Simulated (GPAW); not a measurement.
Computed results, one entry a study.

```cif
data_nbge2p4
_symmetry_space_group_name_H-M 'P 1'
_symmetry_Int_Tables_number 1
_cell_length_a 3.6179
_cell_length_b 3.6178
_cell_length_c 27.7316
_cell_angle_alpha 90.000
_cell_angle_beta 90.000
_cell_angle_gamma 120.000
_cell_volume 314.35
loop_
_atom_site_label
_atom_site_type_symbol
_atom_site_fract_x
_atom_site_fract_y
_atom_site_fract_z
_atom_site_occupancy
P1 P 0.00000 0.00000 0.32454 1
Ge2 Ge 0.33333 0.66667 0.36326 1
P3 P 0.33333 0.66667 0.44839 1
Nb4 Nb 0.00000 0.00000 0.50000 1
P5 P 0.33333 0.66667 0.55160 1
Ge6 Ge 0.33333 0.66667 0.63674 1
P7 P 0.00000 0.00000 0.67546 1
_calc_subject 'NbGe2P4 monolayer: work function by functional and basis'
_calc_method 'GPAW, PAW setups; slab in vacuum (and 2 further levels or steps)'
_calc_program 'GPAW 26.7.0'
_calc_settings_of_one_run 'mode pw, cutoff 400 eV, PBE, k mesh (9, 9), fermi-dirac smearing, smearing width 0.05 eV, nbands 200, dipole on, probe 6.8 Å, vac 9 Å, collinear spin, starting moments 0 0 0 1 0 0 0 μB'
_calc_cost '10 runs, 73 min in all on 1 thread of Intel Xeon Platinum 8488C (Sapphire Rapids), shared host (the runs of this entry)'
_calc_notes 'One magnetic start was tried; another order may lie lower. The layer’s cell and atoms come from the relaxation; spin-orbit coupling and temperature are left out.'
_calc_work_function_upper_and_lower_face '5.511 and 5.498 eV'
_calc_dipole_along_the_normal '9.2e-4 e Å, near the numerical noise'
```

[Logs are printed without paths, hosts, clocks, repeated set-up lines and the standing remarks that a program may print on its own settings, such as how far it seeks lower states.]

[Hosts, paths, dates, database ids (printed as entryN), source tags and the programs' standing remarks are cut or masked in the printed files.]
